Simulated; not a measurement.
# Te on Cu(111): change of the work function, part 2 of 4

How does one ordered layer of Te (fcc site) change the work function of Cu(111), and what dipole does each adsorbate carry?

Plane-wave DFT, r2SCAN, built-in PAW (the session's first sound run).

So far, work function, upper face (eV): step 2 (the clean slab) 4.82.

## (3) The covered slab

System of this step: Te/Cu(111). The cell holds 17 atoms: 16 Cu and 1 Te. Its edges and angles: a = 5.105 Å, b = 5.105 Å, c = 26.570 Å, α = 90.0°, β = 90.0°, γ = 60.0°. Vacuum lies along c.

The clean slab as it ended is repeated in the plane and the adsorbate is set on one face; the cell's size fixes the coverage, and the k-mesh shrinks with it to keep the sampling density about even. Adsorbate and upper layers relax, since the dipole depends on the height.

Input file input.yaml:

```yaml
crystal:
  lattice:
    - [5.1053109602, 1.0e-10, 0.0]
    - [2.5526554801, 4.4213289858, 0.0]
    - [0.0, 0.0, 26.5701409385]
  atoms:
    - { symbol: Cu, position: [0.0, 0.0, 0.3387260919] }
    - { symbol: Cu, position: [0.1666666667, 0.1666666667, 0.4171688249] }
    - { symbol: Cu, position: [0.3333333333, 0.3333333333, 0.4940303532] }
    - { symbol: Cu, position: [0.0, 0.0, 0.5701257571] }
    - { symbol: Cu, position: [0.0, 0.5, 0.3387260919] }
    - { symbol: Cu, position: [0.1666666667, 0.6666666667, 0.4171688249] }
    - { symbol: Cu, position: [0.3333333333, 0.8333333333, 0.4940303532] }
    - { symbol: Cu, position: [0.0, 0.5, 0.5701257571] }
    - { symbol: Cu, position: [0.5, 0.0, 0.3387260919] }
    - { symbol: Cu, position: [0.6666666667, 0.1666666667, 0.4171688249] }
    - { symbol: Cu, position: [0.8333333333, 0.3333333333, 0.4940303532] }
    - { symbol: Cu, position: [0.5, 0.0, 0.5701257571] }
    - { symbol: Cu, position: [0.5, 0.5, 0.3387260919] }
    - { symbol: Cu, position: [0.6666666667, 0.6666666667, 0.4171688249] }
    - { symbol: Cu, position: [0.8333333333, 0.8333333333, 0.4940303532] }
    - { symbol: Cu, position: [0.5, 0.5, 0.5701257571] }
    - { symbol: Te, position: [0.1666666667, 0.1666666667, 0.6612739081] }
kpoints:
  mp_grid: { grid: [7, 7, 1] }
hamiltonian:
  xc: r2scan
scf:
  occupations: { method: fermi_dirac, width: 0.1 }
  convergence: { dr2_threshold: 1.0e-08 }
efield:
  axis: 3
  dipole_correction: true
  ramp_position: 0.97
  ramp_width: 0.06
relax:
  f_tol: 0.02
  max_steps: 60
  constraints: [{ sites: [0, 1, 4, 5, 8, 9, 12, 13] }]
output:
  bader: true
  dos: { projected: true, e_range: [-8, 4] }
  write_potential: true
  write_density: true
  volumetric_format: npy
  elf: true
```

Command:

```console
$ dft run input.yaml --threads 4 --pin off --max-ram 12288MiB --backend cpu --events-out ev --progress --plain --runs-dir out
```

Numbers of over 12 decimals in the logs are rounded to 6 here.

Output:

```text
[...]
Crystal: 17 atoms, lattice volume = 599.748 Å³
Basis set: ecut = 500 eV, 15253 PW (Γ), exchange–correlation on 160×160×800 points (64 copies of the dense FFT grid, shifted against one another)
Bands: 192, of which v1, the nominal top of the filled ones, is band 160 counted from 1 (159 counted from 0)
Symmetry: 6 space group operations
[...]
k-points: 8 of 49 (time reversal used)
[...]
SCF iter   1: F=—  HF=-113091.310287 eV  |F-HF|=—  |Δ(HF+E_count)|=         —  Δρ=2.39e-2  dr2=1.94e0  dr2_τ=1.60e-2  ethr=1.77e-3  p=-0.022 e·Å  D=-6.69e-3 V/Å  ΔV_dip=0.18 eV  dr2_dipole=1.70e-3  V_vac-E_F(+/−)=5.28/5.10 eV  ⟨swp⟩=6.8  Hψ=6143  notcnv=0  defer=136
[...]
SCF iter  14: F=-113091.044419 eV  HF=-113091.044419 eV  |F-HF|=8.12e-9  |Δ(HF+E_count)|=   8.85e-9  Δρ=5.73e-7  dr2=1.97e-9  dr2_τ=2.04e-11  ethr=3.13e-12  p=-0.058 e·Å  D=-1.74e-2 V/Å  ΔV_dip=0.46 eV  dr2_dipole=3.62e-13  V_vac-E_F(+/−)=5.31/4.85 eV  ⟨swp⟩=17.1  Hψ=12009  notcnv=0
SCF 1 converged in 14 iterations: F = -113091.044419 eV  dr2 = 1.97e-9
[...]
relax step   1: F+E_penalty+E_count = -113091.04441898 eV  Δ(F+E_penalty+E_count) = +0.000e0 eV  max|allowed force component| = 2.556e0 eV/Å  Δτ_max = 0.0000 Å  (14 SCF iters, accepted)
[...]
SCF iter  12: F=-113091.511634 eV  HF=-113091.511634 eV  |F-HF|=9.26e-9  |Δ(HF+E_count)|=   4.09e-9  Δρ=9.91e-7  dr2=4.25e-9  dr2_τ=1.42e-10  ethr=3.13e-12  p=-0.031 e·Å  D=-9.44e-3 V/Å  ΔV_dip=0.25 eV  dr2_dipole=6.01e-10  V_vac-E_F(+/−)=5.09/4.84 eV  ⟨swp⟩=15.0  Hψ=11483  notcnv=0
SCF 2 converged in 12 iterations: F = -113091.511634 eV  dr2 = 4.25e-9
relax step   2: F+E_penalty+E_count = -113091.51163370 eV  Δ(F+E_penalty+E_count) = -4.672e-1 eV  max|allowed force component| = 1.511e0 eV/Å  Δτ_max = 0.1976 Å  (12 SCF iters, accepted)
SCF iter   1: F=—  HF=-113091.232120 eV  |F-HF|=—  |Δ(HF+E_count)|=         —  Δρ=4.07e-3  dr2=4.87e-1  dr2_τ=4.69e-1  ethr=1.93e-3  p=-0.031 e·Å  D=-9.44e-3 V/Å  ΔV_dip=0.25 eV  dr2_dipole=2.24e-1  V_vac-E_F(+/−)=5.04/4.79 eV  ⟨swp⟩=3.9  Hψ=3259  notcnv=0  defer=143
[...]
SCF iter  12: F=-113091.644586 eV  HF=-113091.644586 eV  |F-HF|=7.35e-9  |Δ(HF+E_count)|=   1.13e-8  Δρ=7.87e-7  dr2=2.86e-9  dr2_τ=5.75e-11  ethr=3.13e-12  p=-0.006 e·Å  D=-1.87e-3 V/Å  ΔV_dip=0.05 eV  dr2_dipole=2.47e-10  V_vac-E_F(+/−)=4.89/4.84 eV  ⟨swp⟩=15.1  Hψ=11408  notcnv=0
SCF 3 converged in 12 iterations: F = -113091.644586 eV  dr2 = 2.86e-9
relax step   3: F+E_penalty+E_count = -113091.64458616 eV  Δ(F+E_penalty+E_count) = -1.330e-1 eV  max|allowed force component| = 5.554e-1 eV/Å  Δτ_max = 0.1997 Å  (12 SCF iters, accepted)
[...]
relax step   4: F+E_penalty+E_count = -113091.67160973 eV  Δ(F+E_penalty+E_count) = -2.702e-2 eV  max|allowed force component| = 9.022e-2 eV/Å  Δτ_max = 0.0365 Å  (12 SCF iters, accepted)
[...]
relax step   5: F+E_penalty+E_count = -113091.67325913 eV  Δ(F+E_penalty+E_count) = -1.649e-3 eV  max|allowed force component| = 2.887e-2 eV/Å  Δτ_max = 0.0096 Å  (10 SCF iters, accepted)
SCF iter   1: F=—  HF=-113091.662849 eV  |F-HF|=—  |Δ(HF+E_count)|=         —  Δρ=4.61e-4  dr2=6.74e-4  dr2_τ=1.38e-2  ethr=1.76e-6  p=-0.010 e·Å  D=-2.92e-3 V/Å  ΔV_dip=0.08 eV  dr2_dipole=3.31e-5  V_vac-E_F(+/−)=4.91/4.84 eV  ⟨swp⟩=3.0  Hψ=3835  notcnv=0  defer=151
[...]
SCF iter   9: F=-113091.673466 eV  HF=-113091.673466 eV  |F-HF|=3.09e-9  |Δ(HF+E_count)|=   6.37e-9  Δρ=1.28e-6  dr2=7.86e-9  dr2_τ=9.21e-11  ethr=3.13e-12  p=-0.009 e·Å  D=-2.70e-3 V/Å  ΔV_dip=0.07 eV  dr2_dipole=3.43e-10  V_vac-E_F(+/−)=4.91/4.84 eV  ⟨swp⟩=10.9  Hψ=11778  notcnv=0
SCF 6 converged in 9 iterations: F = -113091.673466 eV  dr2 = 7.86e-9
relax step   6: F+E_penalty+E_count = -113091.67346579 eV  Δ(F+E_penalty+E_count) = -2.067e-4 eV  max|allowed force component| = 9.960e-3 eV/Å  Δτ_max = 0.0120 Å  (9 SCF iters, accepted)
NSCF: frozen V_eff on 8 k-points
[...]
SCF iter   7: F=-113091.673466 eV  HF=-113091.673466 eV  |F-HF|=2.91e-11  |Δ(HF+E_count)|=   1.18e-9  Δρ=1.38e-7  dr2=4.08e-10  dr2_τ=6.13e-13  ethr=1.00e-12  p=-0.009 e·Å  D=-2.70e-3 V/Å  ΔV_dip=0.07 eV  dr2_dipole=1.66e-11  V_vac-E_F(+/−)=4.91/4.84 eV  ⟨swp⟩=6.9  Hψ=8821  notcnv=0
SCF 7 converged in 7 iterations: F = -113091.673466 eV  dr2 = 4.08e-10
[...]
SCF converged after 7 iterations
[...]
Free energy (F): -113091.673466 eV
[...]
Internal energy: -113091.500401 eV  (E = F + TS)
E sigma→0 (E₀):  -113091.586933 eV
Entropy (-TS):   -0.173065 eV (-10.180 meV/atom)
Fermi energy:    2.623158 eV
Dipole field:    D = -0.002701 V/Å  (p = -0.008953 e·Å, saw-weighted, corrected)
Work function:   Φ+ = 4.9089 eV   Φ− = 4.8372 eV
[...]
--- Forces (eV/Å), atoms counted from 1 ---
  atom   1  Cu    -0.04407734    -0.02544806     0.24357922
  atom   2  Cu     0.00000000     0.00000000    -0.15581413
  atom   3  Cu     0.00197897     0.00114256    -0.00313536
  atom   4  Cu    -0.00403058    -0.00232706     0.00071227
  atom   5  Cu    -0.00000000     0.05089612     0.24357922
  atom   6  Cu    -0.02388643     0.01379083    -0.28124372
  atom   7  Cu     0.00000000    -0.00228512    -0.00313536
  atom   8  Cu    -0.00000000     0.00465411     0.00071227
  atom   9  Cu     0.04407734    -0.02544806     0.24357922
  atom  10  Cu     0.00000000    -0.02758167    -0.28124372
  atom  11  Cu    -0.00197897     0.00114256    -0.00313536
  atom  12  Cu     0.00403058    -0.00232706     0.00071227
  atom  13  Cu     0.00000000    -0.00000000     0.27015642
  atom  14  Cu     0.02388643     0.01379083    -0.28124372
  atom  15  Cu    -0.00000000    -0.00000000     0.00996228
  atom  16  Cu    -0.00000000     0.00000000    -0.00320454
  atom  17  Te     0.00000000     0.00000000    -0.00084031
  max |Σ_I F_I| component: 3.07e-6 eV/Å
--- Band table (eV; the first three rows and the last of 8) ---
  k-point 0: bands = [... 156 lower, 1.8766, 2.3653, 2.6127, 2.6127, 3.0870, 3.4742, 3.4742, 3.7393, ... 28 higher]
  k-point 1: bands = [... 156 lower, 1.7888, 2.1546, 2.4557, 2.5500, 2.5739, 3.1178, 3.2625, 3.7779, ... 28 higher]
  k-point 2: bands = [... 156 lower, 1.7173, 1.8310, 2.4127, 2.4994, 2.8773, 3.1190, 3.2635, 3.5611, ... 28 higher]
  k-point 7: bands = [... 156 lower, 1.1882, 1.4994, 1.6598, 2.3686, 2.7902, 3.2826, 4.4505, 5.0122, ... 28 higher]
--- Relaxed structure (6 steps of the walk, 6 accepted, 0 SCFs on fresh bases) ---
  F+E_penalty+E_count = -113091.67346579 eV   max|allowed force component| = 9.960e-3 eV/Å
  atoms:
    - { symbol: Cu, position: [-1.7959490104491818e-17, -1.7959490104491812e-17, 0.3387260919] }
    - { symbol: Cu, position: [0.166667, 0.166667, 0.417169] }
    - { symbol: Cu, position: [0.334183, 0.334183, 0.493765] }
    - { symbol: Cu, position: [-0.00426614, -0.00426614, 0.570194] }
    - { symbol: Cu, position: [2.7755575615628914e-17, 0.500000, 0.3387260919] }
    - { symbol: Cu, position: [0.166667, 0.666667, 0.417169] }
    - { symbol: Cu, position: [0.334183, 0.831633, 0.493765] }
    - { symbol: Cu, position: [-0.00426614, 0.508532, 0.570194] }
    - { symbol: Cu, position: [0.500000, -1.7959490104087922e-17, 0.3387260919] }
    - { symbol: Cu, position: [0.666667, 0.166667, 0.417169] }
    - { symbol: Cu, position: [0.831633, 0.334183, 0.493765] }
    - { symbol: Cu, position: [0.508532, -0.00426614, 0.570194] }
    - { symbol: Cu, position: [0.5, 0.500000, 0.3387260919] }
    - { symbol: Cu, position: [0.666667, 0.666667, 0.417169] }
    - { symbol: Cu, position: [0.833333, 0.833333, 0.494147] }
    - { symbol: Cu, position: [0.5, 0.500000, 0.571692] }
    - { symbol: Te, position: [0.166667, 0.166667, 0.645903] }
--- Bader charges: 17 sites ---
  site symbol  charge [e]  shift [e]
     0     Cu     -0.0282     0.0002
     1     Cu      0.0332     0.0003
     2     Cu      0.0133     0.0001
     3     Cu      0.0344     0.0012
     4     Cu     -0.0282     0.0002
     5     Cu      0.0199     0.0001
     6     Cu      0.0133     0.0001
     7     Cu      0.0344     0.0012
     8     Cu     -0.0282     0.0002
     9     Cu      0.0199     0.0001
    10     Cu      0.0133     0.0001
    11     Cu      0.0344     0.0012
    12     Cu     -0.0209     0.0002
    13     Cu      0.0199     0.0001
    14     Cu     -0.0084     0.0001
    15     Cu      0.1087     0.0000
    16     Te     -0.2307     0.0037
  estimated error of the sums over rays = 3.6e-4 e
```

Wall time 5.3 min (4 threads of Intel Xeon Gold 6455B (Sapphire Rapids), shared host); peak memory 4.7 GiB.

Step by step:

```csv
step,energy less that of the first step (eV),largest force component (eV/Å)
1,0.0000,2.5560
2,-0.4672,1.5110
3,-0.6002,0.5554
4,-0.6272,0.0902
5,-0.6288,0.0289
6,-0.6290,0.0100
```

Forces are held to the 6 operations that the run works with; a distortion that breaks them can't arise in this run.

The atoms that moved most (Å):

```csv
atom,dx,dy,dz,length
Te17,0.000,0.000,-0.408,0.408
Cu16,0.000,0.000,0.042,0.042
Cu4,-0.033,-0.019,0.002,0.038
Cu12,0.033,-0.019,0.002,0.038
Cu8,0.000,0.038,0.002,0.038
Cu7,0.000,-0.008,-0.007,0.010
Cu11,-0.007,0.004,-0.007,0.010
Cu3,0.007,0.004,-0.007,0.010
```

Final coordinates:

```cif
data_structure
_symmetry_space_group_name_H-M 'P 1'
_symmetry_Int_Tables_number 1
_cell_length_a 5.1053
_cell_length_b 5.1053
_cell_length_c 26.5701
_cell_angle_alpha 90.000
_cell_angle_beta 90.000
_cell_angle_gamma 60.000
_cell_volume 599.75
loop_
_atom_site_label
_atom_site_type_symbol
_atom_site_fract_x
_atom_site_fract_y
_atom_site_fract_z
_atom_site_occupancy
Cu1 Cu 0.00000 0.00000 0.33873 1
Cu2 Cu 0.16667 0.16667 0.41717 1
Cu3 Cu 0.33418 0.33418 0.49376 1
Cu4 Cu 0.99573 0.99573 0.57019 1
Cu5 Cu 0.00000 0.50000 0.33873 1
Cu6 Cu 0.16667 0.66667 0.41717 1
Cu7 Cu 0.33418 0.83163 0.49376 1
Cu8 Cu 0.99573 0.50853 0.57019 1
Cu9 Cu 0.50000 0.00000 0.33873 1
Cu10 Cu 0.66667 0.16667 0.41717 1
Cu11 Cu 0.83163 0.33418 0.49376 1
Cu12 Cu 0.50853 0.99573 0.57019 1
Cu13 Cu 0.50000 0.50000 0.33873 1
Cu14 Cu 0.66667 0.66667 0.41717 1
Cu15 Cu 0.83333 0.83333 0.49415 1
Cu16 Cu 0.50000 0.50000 0.57169 1
Te17 Te 0.16667 0.16667 0.64590 1
```

Numbers from this step:

```yaml
energy_at_zero_smearing: -113091.5869 eV
work_function_upper_face: 4.909 eV
work_function_lower_face: 4.837 eV
dipole_along_the_normal: -0.008953 e·Å
step_between_the_vacuum_levels: 0.07177 eV
```

Running mean over 2.084 Å of the planar mean; the ramp of the sawtooth is left out. The electron's electrostatic potential energy less the Fermi level by z:

z (Å), electron's electrostatic potential energy less the Fermi level (eV) and a bar from the least value:
```
        4       4.84 ##############################
        5       4.83 ##############################
        6       4.79 ##############################
        7       4.17 ############################
        8      -2.58 ##############
        9      -8.28 ##
       10      -8.54 #
       11      -8.65 #
       12      -9.05 
       13      -8.69 #
       14      -9.03 
       15      -8.75 #
       16      -5.61 #######
       17       1.29 ######################
       18       3.03 ##########################
       19       4.37 #############################
       20       4.88 ##############################
       21       4.91 ##############################
       22       4.91 ##############################
       23       4.91 ##############################
```

The density of states has structure finer than the step of the table below, so its rows give means over 0.5 eV, whole bins alone (the curve runs from -8 to 1.98 eV). Peaks (eV: height): -3.28: 83.0, -3.04: 86.7, -2.59: 77.6, -2.20: 74.5, -2.05: 79.3, -1.77: 81.1, -1.71: 93.2.

Density of states against energy, zero at the Fermi level; means over each step:

```csv
energy (eV),density of states (states/eV a cell)
-7.5,2.03
-7.0,2.43
-6.5,2.58
-6.0,3.73
-5.5,7.04
-5.0,14.1
-4.5,25.0
-4.0,30.6
-3.5,44.2
-3.0,57.9
-2.5,51.5
-2.0,63.2
-1.5,35.1
-1.0,8.86
-0.5,6.24
0.0,4.64
0.5,4.76
1.0,5.42
1.5,4.44
```

Projected DOS per atom over height of the atomic layer and energy from the Fermi level. Layers: Cu4 Cu4 Cu4 Cu4 Te from below.

Ten even steps from '0' (0.06 states/eV) to '9' (4.93 states/eV), each cell a mean:
```
00000
00000
00000
00000
00001
00001
00003
32211
98760
75671
96561
56671
34452
24431
13320
01210
00000
00000
00000
00000
00000
00000
```
Columns: height of the atomic layer (Å) from 9 to 17.2; rows upwards: energy from the Fermi level (eV) from -7.96 to 1.95.

Valence density in the ca plane at fractional y = 0.167, with atoms of Cu and Te within 0.2 Å of it. It is the smooth field of the valence electrons, not physical close to the nuclei.

Ten steps, logarithmic in the rise over the least value, from '0' (0 e/Å³) to '9' (47 e/Å³), each cell a mean:
```
01221000110012211112211111100000000000000000
01221001110012211112210000000000000000000000
00111012431011110011100000000000000000000000
00000026873100000000000000000000000000000000
00000027984100000000000000000000000000000000
00110015763101100001000000000000000000000000
01111012321011110011100000000000000000000000
01221000110012211112210000000000000000000000
01221001110012211112211111100000000000000000
00111012431011110011111234210000000000000000
00000026873100000000011366521000000000000000
00000027984100000000011477521000000000000000
00110015763100000000111356421000000000000000
01111012321011110011111123210000000000000000
```
Columns run along c (16.0 Å, from fractional 0.31 to 0.91 of the cell), rows up along a (5.1 Å). Atoms in or near the plane, at fractional coordinates: Cu at (0.42, 0.17), Cu at (0.42, 0.67), Te at (0.65, 0.17).

ELF in the ca plane at fractional y = 0.167, with atoms of Cu and Te within 0.2 Å of it. It is the smooth field of the valence electrons, not physical close to the nuclei.

Values, 8 rows by 16 columns, each cell a mean:
```
0.17 0.18 0.21 0.21 0.19 0.18 0.18 0.18 0.48 0.67 0.58 0.13 0.01 0.00 0.00 0.00
0.20 0.20 0.20 0.23 0.21 0.19 0.20 0.18 0.23 0.32 0.17 0.02 0.00 0.00 0.00 0.00
0.29 0.29 0.31 0.51 0.25 0.25 0.26 0.25 0.12 0.03 0.01 0.00 0.00 0.00 0.00 0.00
0.20 0.20 0.20 0.24 0.21 0.18 0.21 0.19 0.22 0.30 0.16 0.02 0.00 0.00 0.00 0.00
0.17 0.18 0.21 0.21 0.19 0.18 0.18 0.18 0.48 0.67 0.58 0.13 0.01 0.00 0.00 0.00
0.20 0.20 0.20 0.23 0.21 0.19 0.19 0.23 0.42 0.41 0.72 0.25 0.01 0.00 0.00 0.00
0.28 0.29 0.31 0.51 0.26 0.26 0.22 0.33 0.25 0.16 0.71 0.30 0.02 0.00 0.00 0.00
0.20 0.20 0.20 0.24 0.21 0.19 0.19 0.24 0.41 0.40 0.72 0.26 0.01 0.00 0.00 0.00
```
Columns run along c (16.0 Å, from fractional 0.31 to 0.91 of the cell), rows up along a (5.1 Å). Atoms in or near the plane, at fractional coordinates: Cu at (0.42, 0.17), Cu at (0.42, 0.67), Te at (0.65, 0.17).

Electrostatic potential energy in the ca plane at fractional y = 0.167, with atoms of Cu and Te within 0.2 Å of it. With pseudopotentials it is smooth inside the atoms' cores, unlike the true potential.

Ten even steps from '0' (-36 eV) to '9' (8 eV), each cell a mean:
```
86446898888874368864578877789999999999999999
87447898788874468864579999999999999999999999
98778884237887688887789999999999999999999999
99889850003888899998899999999999999999999999
99999840002799999999999999999999999999999999
99888860004888889988899999999999999999999999
98668885347887678876689999999999999999999999
86446898888874368863478999999999999999999999
87447898788874468864578766789999999999999999
98778884236887788887787566568999999999999999
99889850003898899998885699858999999999999999
99999840002799999999885799957999999999999999
99888860004888899988886599758999999999999999
98668885347887688876787555478999999999999999
```
Columns run along c (16.0 Å, from fractional 0.31 to 0.91 of the cell; values clipped at the 3rd and 97th percentile), rows up along a (5.1 Å). Atoms in or near the plane, at fractional coordinates: Cu at (0.42, 0.17), Cu at (0.42, 0.67), Te at (0.65, 0.17).

The relaxation took 6 steps and lowered the energy by 0.63 eV; the largest force on the free atoms ends at 0.0100 eV/Å.

By hand: a sheet of dipoles makes a step −p/(ε₀A) in the electron's potential. With e/ε₀ = 180.95 V·Å, p = -0.008953 e·Å and A = 22.57 Å², that is −180.95 × (-0.008953) / 22.57 = +0.072 eV, and the two vacuum levels of the run differ by +0.072 eV.

The covered face has 4.91 eV, +0.09 eV against the clean one; the bare back face has moved by -0.02 eV, a measure of how thin the slab is.

## (4) Work function against coverage

This step: plane-wave DFT, r2SCAN, built-in PAW; work function against coverage.

The runs are now put side by side.

This step gave:

| Quantity | Value |
| --- | --- |
| work function of the clean face | 4.822 eV |
| largest change of the work function | 0.08740 eV |

Work function of the covered face against coverage:

```csv
coverage (adsorbates/nm²),work function of the covered face (eV)
0.00,4.82
4.43,4.91
```

The dipole per adsorbate comes from the change of the cell's dipole. Coverage, by row:

```csv
coverage (1/nm²),coverage (ML),work function (eV),change (eV),"dipole per adsorbate, positive end outwards (debye)",mean height of the added atoms over the highest substrate atom (Å)
4.43,0.25,4.909,0.0874,-0.064,1.972
```

(Part 2 of 4 ends here.)

[Logs are printed without paths, hosts, clocks, repeated set-up lines and the standing remarks that a program may print on its own settings, such as how far it seeks lower states.]

[Hosts, paths, dates, database ids (printed as entryN), source tags and the programs' standing remarks are cut or masked in the printed files.]

[Maps of the electrostatic potential energy from the program leave out the sawtooth potential of an applied field or a dipole correction, so their vacuum need not be flat; planar profiles and work functions include it.]

[The density of states shown here was stored with 400 of the rows of the run's finer table, so its peaks can read low, often by over a quarter, or be missed, and its means over a window can be off by a tenth or more.]
